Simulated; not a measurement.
# Relaxing random alloy of the hcp Co-W line, x = 0.25 (64 atoms), part 2 of 3

Wanted: the relaxed structure of random alloy of the hcp Co-W line, x = 0.25 (64 atoms) and its electronic structure.

Kohn-Sham DFT, PBE, PAW (set soft_2), plane waves.

The cell: 48 Co and 16 W. The host structure and its lattice constant were typed by rule, without a check against the phase diagram. The levels lack spin–orbit coupling.

So far. Step 2 (Single point at the start): The r.m.s. force component of 0.69 eV/Å sets the starting point.

## Step 3: Cell and atoms relaxed

The cell is relaxed with the atoms, since the starting lattice needn't suit this functional.

The input, input.yaml:

```yaml
crystal:
  lattice:
    - [10.25, 0.0, 0.0]
    - [-5.125, 8.87676, 0.0]
    - [0.0, 0.0, 8.495]
  atoms:
    [... the 64 atom lines of step 2 ...]
magnetization:
  spin_polarized: true
kpoints:
  mp_grid: { grid: [2, 2, 2] }
hamiltonian:
  xc: pbe
scf:
  occupations: { method: fermi_dirac, width: 0.1 }
  lower_state_search: "off"
output:
  forces: true
relax:
  f_tol: 0.04
  max_steps: 150
  cell: {}
```

On the command line:

```bash
dft run input.yaml --threads 6 --pin off --max-ram 102400MiB --backend cuda --events-out ev --progress --plain --runs-dir out
```

Numbers of over 12 decimals in the logs are rounded to 6 here.

The program printed:

```text
[...]
GPU FFT provider: cuFFT
GPU libraries: cuBLAS 13.8.2, cuFFT 12.4.0, cuSOLVER 12.3.4
Crystal: 64 atoms, lattice volume = 772.933 Å³
Basis set: ecut = 420 eV, 14993 PW (Γ), exchange–correlation on 144×144×120 points (8 copies of the dense FFT grid, shifted against one another)
Bands: 673, of which v1, the nominal top of the filled ones, is band 520 counted from 1 (519 counted from 0)
Symmetry: 1 space group operations
[...]
k-points: 8
[...]
Starting moments: Σ|m| = 81.6 μB on 48 of 64 sites
[...]
GPU buffer pool allocated for 311040 grid points (all kernels)
[...]
SCF iter   1: F=—  HF=-412211.631579 eV  |F-HF|=—  |Δ(HF+E_count)|=         —  Δρ=7.43e-2 (↑4.47e-2 ↓7.43e-2)  dr2=7.75e1  dr2_m=1.66e1  M=50.326 μB ∫|m|=57.406 μB  β_m=0.30  ethr=3.10e-3  ⟨swp⟩=4.0  Hψ=31027  notcnv=0  defer=615
[...]
SCF iter  51: F=-412204.904735 eV  HF=-412204.904735 eV  |F-HF|=1.76e-8  |Δ(HF+E_count)|=   8.96e-9  Δρ=1.33e-6 (↑9.01e-7 ↓1.33e-6)  dr2=1.95e-8  dr2_m=4.81e-9  M=40.466 μB ∫|m|=50.622 μB  ethr=9.62e-12  ⟨swp⟩=1.1  Hψ=20443  notcnv=0
SCF 1 converged in 51 iterations: F = -412204.904735 eV  dr2 = 1.95e-8
[...]
relax step   1: F+E_penalty+E_count = -412204.90473452 eV  Δ(F+E_penalty+E_count) = +0.000e0 eV  max|allowed force component| = 2.782e0 eV/Å  Δτ_max = 0.0000 Å  P = +0.638 GPa  Ω = 772.933 Å³  (51 SCF iters, dr2 threshold 1.00e-7 eV, accepted)
[...]
relax step   2: F+E_penalty+E_count = -412207.68625645 eV  Δ(F+E_penalty+E_count) = -2.782e0 eV  max|allowed force component| = 6.360e-1 eV/Å  Δτ_max = 0.1536 Å  P = -2.098 GPa  Ω = 773.530 Å³  energy of the carried Pulay correction = -5.191e-4 eV  (27 SCF iters, dr2 threshold 6.40e-6 eV, accepted)
[...]
relax step   3: F+E_penalty+E_count = -412207.82112190 eV  Δ(F+E_penalty+E_count) = -1.349e-1 eV  max|allowed force component| = 4.717e-1 eV/Å  Δτ_max = 0.1243 Å  P = +6.675 GPa  Ω = 745.191 Å³  energy of the carried Pulay correction = +2.458e-2 eV  (34 SCF iters, dr2 threshold 6.40e-6 eV, accepted)
[...]
relax step   4: F+E_penalty+E_count = -412208.27044218 eV  Δ(F+E_penalty+E_count) = -4.493e-1 eV  max|allowed force component| = 6.759e-2 eV/Å  Δτ_max = 0.0374 Å  P = -0.042 GPa  Ω = 764.903 Å³  energy of the carried Pulay correction = +7.023e-3 eV  (31 SCF iters, dr2 threshold 6.40e-6 eV, accepted)
[...]
relax step   5: F+E_penalty+E_count = -412208.27724065 eV  Δ(F+E_penalty+E_count) = -6.798e-3 eV  max|allowed force component| = 2.764e-2 eV/Å  Δτ_max = 0.0156 Å  P = +0.038 GPa  Ω = 764.722 Å³  energy of the carried Pulay correction = +7.182e-3 eV  (26 SCF iters, dr2 threshold 2.85e-7 eV, accepted)
[...]
relax step   6: F+E_penalty+E_count = -412208.27756088 eV  Δ(F+E_penalty+E_count) = -3.202e-4 eV  max|allowed force component| = 4.849e-3 eV/Å  Δτ_max = 0.0031 Å  P = -0.003 GPa  Ω = 764.840 Å³  energy of the carried Pulay correction = +7.078e-3 eV  (26 SCF iters, dr2 threshold 1.07e-8 eV, accepted)
[...]
relax step   7: F+E_penalty+E_count = -412208.27325792 eV  Δ(F+E_penalty+E_count) = +4.303e-3 eV  max|allowed force component| = 4.808e-3 eV/Å  Δτ_max = 0.0000 Å  P = -0.006 GPa  Ω = 764.840 Å³  stress off target by 2.48e-2 GPa  SCF on the basis re-selected at this cell (its energy is not comparable with the rows above)  (15 SCF iters)
basis re-selected at this cell: Δ(F+E_penalty+E_count) = +4.303e-3 eV, ΔP = -0.003 GPa vs the last step (what re-selecting the basis moved, of the pressure what is left beyond the Pulay correction that the steps carried, after the strain that the cell walked since its last selection, [...]
SCF converged after 15 iterations
Magnetization: 36.2659 μB (538.1329 up, 501.8671 down)
Absolute magnetization: 46.2609 μB (∫|ρ↑−ρ↓|, with the PAW one-centre terms)
[...]
Per-site moments (μB) at R_I (Å): [(0.212345, 1.026432), (1.082684, 1.028578), (0.989071, 1.022732), (0.996587, 1.025388), (-0.100591, 1.044189), [...]
Free energy (F): -412208.273258 eV
[...]
Internal energy: -412205.843755 eV  (E = F + TS)
E sigma→0 (E₀):  -412207.058507 eV
Entropy (-TS):   -2.429503 eV (-37.961 meV/atom)
Fermi energy:    20.137302 eV
[...]
--- Forces (eV/Å), atoms counted from 1 ---
  atom   1  Co     0.00034296    -0.00031665    -0.00079862
  atom   2  Co    -0.00010880     0.00018282    -0.00014819
  atom   3  Co     0.00318369    -0.00136153     0.00098710
  atom   4  Co     0.00003117     0.00103176     0.00131888
  atom   5  W     -0.00058230    -0.00179561    -0.00071374
  atom   6  Co    -0.00065706    -0.00063746     0.00149613
  atom   7  Co    -0.00074846     0.00166918    -0.00052263
  atom   8  Co     0.00090750    -0.00155753    -0.00136880
  atom   9  W     -0.00253585     0.00086118    -0.00074832
  atom  10  W     -0.00086240    -0.00132250     0.00383058
  atom  11  Co    -0.00116689    -0.00011923    -0.00084211
  atom  12  Co     0.00115766     0.00082879     0.00120786
  atom  13  W      0.00040238    -0.00161528    -0.00475562
  atom  14  Co     0.00218571    -0.00193441     0.00151514
[...]
atom  63  Co     0.00152871    -0.00033859     0.00041291
  atom  64  Co    -0.00122819    -0.00064730     0.00086550
  max |Σ_I F_I| component: 1.30e-6 eV/Å
--- Stress (GPa, compression-positive) ---
       -0.005870      -0.001951       0.002805
       -0.001951       0.011809      -0.003225
        0.002805      -0.003225      -0.024120
  P = ⅓ Tr σ = -0.0061 GPa (-0.061 kbar)
--- Band table (eV; the first three rows and the last of 16) ---
[...]
--- Relaxed structure (6 steps of the walk, 6 accepted, 1 SCFs on fresh bases) ---
  F+E_penalty+E_count = -412208.27325792 eV   max|allowed force component| = 4.808e-3 eV/Å   (the final SCF, on the basis selected at the relaxed cell)
  cell:  # Å, volume = 764.8400 Å³
    - [10.306858, -0.00761209, 0.037067]
    - [-5.160021, 8.932581, -0.047585]
    - [0.030720, -0.027802, 8.311188]
  atoms:
    - { symbol: Co, position: [0.00364747, 1.002962, 0.999417] }
    - { symbol: Co, position: [0.089724, 0.169704, 0.254350] }
    - { symbol: Co, position: [0.00358822, 1.007376, 0.498782] }
    - { symbol: Co, position: [0.085045, 0.171184, 0.746046] }
[...]
- { symbol: Co, position: [0.836977, 0.919093, 0.747158] }
```

Elapsed: 71 s, on 1 × NVIDIA H100 80GB HBM3 with 6 threads of AMD EPYC 7R13 (Zen 3), shared host; peak memory 1.6 GiB; 4.2 min of CPU time.

That memory is the host's; the program planned up to 22.1 GiB on the GPU.

The program notes that the band table was not solved further than the SCF left it.

The steps of the relaxation:

```csv
step,energy less that of the first step (eV),largest force component (eV/Å),pressure (GPa),volume (Å³)
1,0.0000,2.7824,0.64,772.93
2,-2.7815,0.6360,-2.10,773.53
3,-2.9164,0.4717,6.67,745.19
4,-3.3657,0.0676,-0.04,764.90
5,-3.3725,0.0276,0.04,764.72
6,-3.3728,0.0048,0.00,764.84
7*,-3.3685,0.0048,-0.01,764.84
```

Relaxation steps marked * repeat the geometry before them on a plane-wave basis chosen anew for their cell, so energy and pressure can jump there.

```csv
cell as run,before,after,change
a (Å),10.250,10.307,+0.6 %
b (Å),10.250,10.316,+0.6 %
c (Å),8.495,8.311,-2.2 %
α (°),90.00,90.54,+0.6 %
β (°),90.00,89.58,-0.5 %
γ (°),120.00,120.06,+0.0 %
volume (Å³/atom),12.08,11.95,-1.0 %
```

The atoms that moved most (Å, as changes of fractional coordinates times the final cell):

```csv
atom,dx,dy,dz,length
W28,-0.092,-0.131,0.157,0.225
W48,-0.075,0.075,-0.178,0.207
W16,0.018,0.067,-0.163,0.178
W34,0.097,-0.068,-0.131,0.176
W49,-0.096,-0.146,-0.002,0.174
W39,-0.004,0.065,0.145,0.159
W21,0.154,-0.019,0.003,0.155
W31,0.058,0.109,0.064,0.139
```

The relaxation changed the energy by -52.6 meV/atom, and atoms moved by 0.093 Å r.m.s., 0.23 Å at most.

## Step 4: Distances and neighbours after relaxation

Bonds before and after, by the cutoffs listed below:

```csv
pair,bonds before,bonds after,mean before (Å),mean after (Å),spread before (Å),spread after (Å)
Co-Co,210,210,2.576,2.553,0.031,0.055
Co-W,156,156,2.575,2.573,0.028,0.072
W-W,18,18,2.582,2.709,0.020,0.070
```

Density 12.5 g/cm³, 11.95 Å³ an atom.

Pair distribution functions g(r), in bins of 0.2 Å:

```csv
r (Å),total,Co-Co,Co-W,W-W
2.40,1.53,1.47,1.88,0.00
2.60,6.79,7.00,7.16,2.72
2.80,0.35,0.07,0.31,3.12
3.00,0.00,0.00,0.00,0.00
3.20,0.00,0.00,0.00,0.00
3.40,0.17,0.04,0.20,1.22
3.60,1.56,1.76,1.40,0.73
3.80,0.42,0.36,0.54,0.34
4.00,0.16,0.13,0.25,0.00
4.20,0.44,0.36,0.56,0.39
4.40,3.31,3.56,2.92,3.45
4.60,0.95,0.81,1.16,1.02
4.80,1.38,1.36,1.38,1.65
5.00,1.26,1.24,1.33,0.95
5.20,0.81,0.82,0.85,0.53
5.40,0.01,0.00,0.03,0.00
5.60,0.34,0.25,0.47,0.38
5.80,1.37,1.49,1.16,1.48
6.00,0.81,0.77,0.93,0.53
6.20,1.17,1.09,1.28,1.11
6.40,0.97,1.02,0.91,0.93
6.60,1.26,1.30,1.14,1.63
6.80,2.56,2.70,2.37,2.47
7.00,0.54,0.46,0.60,0.93
7.20,0.19,0.12,0.29,0.27
7.40,0.81,0.92,0.68,0.65
7.60,0.36,0.28,0.42,0.74
7.80,0.88,0.83,0.96,0.70
```

Neighbours by pair of elements; one cutoff, the widest of the pairs' first minima of g(r), serves all pairs of this metal:

```csv
pair A-B,cutoff (Å),bonds,mean length (Å),spread (Å),shortest (Å),B about A,A about B
Co-Co,3.12,210,2.55,0.055,2.44,8.75,8.75
Co-W,3.12,156,2.57,0.072,2.44,3.25,9.75
W-W,3.12,18,2.71,0.07,2.58,2.25,2.25
```

How many atoms have how many bonded neighbours:

```csv
element,mean,12
Co,12,48
W,12,16
```

For some of the pairs, g(r) has its first main peak near 2.55 Å (Co-Co), 2.57 Å (Co-W) and 2.71 Å (W-W). With the cutoffs above, all Co atoms have 12 and all W atoms have 12 bonded neighbours.

(Continued in part 3 of 3.)

[Logs are printed without paths, hosts, clocks, repeated set-up lines and the standing remarks that a program may print on its own settings, such as how far it seeks lower states.]

[Hosts, paths, dates, database ids (printed as entryN), source tags and the programs' standing remarks are cut or masked in the printed files.]
